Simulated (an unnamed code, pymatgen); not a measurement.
# Powder pattern of Al2HgC2

Space group P-3m1 (no. 164), a = 3.4510 Å, c = 6.5681 Å.

```
site  atom    x    y       z
  1a    Hg    0    0       0
  2d    Al  2/3  1/3  0.6485
  2d     C  2/3  1/3  0.3102
```

The structure is made up (other elements in a known structure type) and was relaxed with DFT (PBE) in that symmetry; it need not be stable.

Predict the lines for Mo Kα (mean) X-rays, λ = 0.71073 Å, 2° to 40° (lines of intensity 1 or more), with no thermal factor.

```tsv
2θ (°)	d (Å)	I	hkl
6.203	6.5680	59.5	001
12.424	3.2840	14.9	002
13.658	2.9887	33.4	100
15.013	2.7203	100.0	101
18.503	2.2104	56.8	102
18.683	2.1894	14.0	003
23.215	1.7662	18.6	013
23.770	1.7255	22.1	110
24.589	1.6689	14.7	111
24.998	1.6420	2.2	004
26.906	1.5275	12.9	112
27.514	1.4943	5.5	200
28.232	1.4571	17.9	201
28.592	1.4391	17.6	104
30.291	1.3601	14.0	022
30.404	1.3552	20.5	113
31.391	1.3136	1.6	005
33.467	1.2342	6.5	203
34.375	1.2026	9.0	105
34.765	1.1895	5.0	114
36.672	1.1296	4.7	210
37.230	1.1133	15.3	211
37.513	1.1052	7.6	204
37.886	1.0947	1.5	006
38.863	1.0682	12.8	212
39.753	1.0452	4.6	115
```

The strongest lines are 101 at 15.01°, 001 at 6.20° and 102 at 18.50°. These are simulated lines (pymatgen; kinematic powder X-ray diffraction, neutral independent atoms without anomalous dispersion, Lorentz-polarisation factor of an unpolarised beam without monochromator). In this Laue class inequivalent planes fall at the same angle; a line is named by one strong member, which may differ between radiations.

Q: Which lines appear with neutrons of λ = 1.225 Å between 0° and 75°, and how strong are they (lines of intensity 1 or more; no thermal factor)?

```csv
2θ (°),d (Å),I,hkl
10.702,6.5680,3.9,001
23.652,2.9887,1.2,100
26.025,2.7203,100.0,101
32.175,2.2104,70.5,102
32.492,2.1894,32.3,003
40.583,1.7662,7.8,013
41.583,1.7255,68.6,110
43.063,1.6689,1.6,111
43.804,1.6420,1.1,004
49.714,1.4571,30.8,021
50.378,1.4391,27.1,104
53.528,1.3601,28.7,202
53.739,1.3552,80.0,113
59.505,1.2342,4.1,203
61.238,1.2026,24.1,105
61.984,1.1895,3.9,114
66.759,1.1133,39.1,211
67.312,1.1052,17.4,024
68.046,1.0947,6.8,006
69.975,1.0682,38.6,212
73.151,1.0279,10.0,016
```

The strongest lines are 101 at 26.02°, 113 at 53.74° and 102 at 32.17°. Calculated with pymatgen: kinematic powder neutron diffraction, constant wavelength, bound coherent scattering lengths of natural elements, Lorentz factor 1/(sin² θ cos θ), nuclear scattering alone. In this Laue class inequivalent planes fall at the same angle; a line is named by one strong member, which may differ between radiations.

Scattering powers: Hg Z = 80, b = 12.692 fm, Al Z = 13, b = 3.449 fm and C Z = 6, b = 6.646 fm.

Run times and hardware (Al2HgC2), all on 4 threads of AMD EPYC 9B14 (Zen 4), shared host:

| program | run | level | atoms | k-mesh | cutoff | wall time |
| --- | --- | --- | --- | --- | --- | --- |
| pymatgen | X-ray powder pattern | – | – | – | – | 1.1 s |
| pymatgen | neutron powder pattern | – | – | – | – | 1.2 s |
| unnamed code | cell relaxation | PBE | 5 | 9×9×5 | 420 eV | 6.4 s |

[Logs are printed without paths, hosts, clocks, repeated set-up lines and the standing remarks that a program may print on its own settings, such as how far it seeks lower states.]

[A formula made up here can match a known compound.]
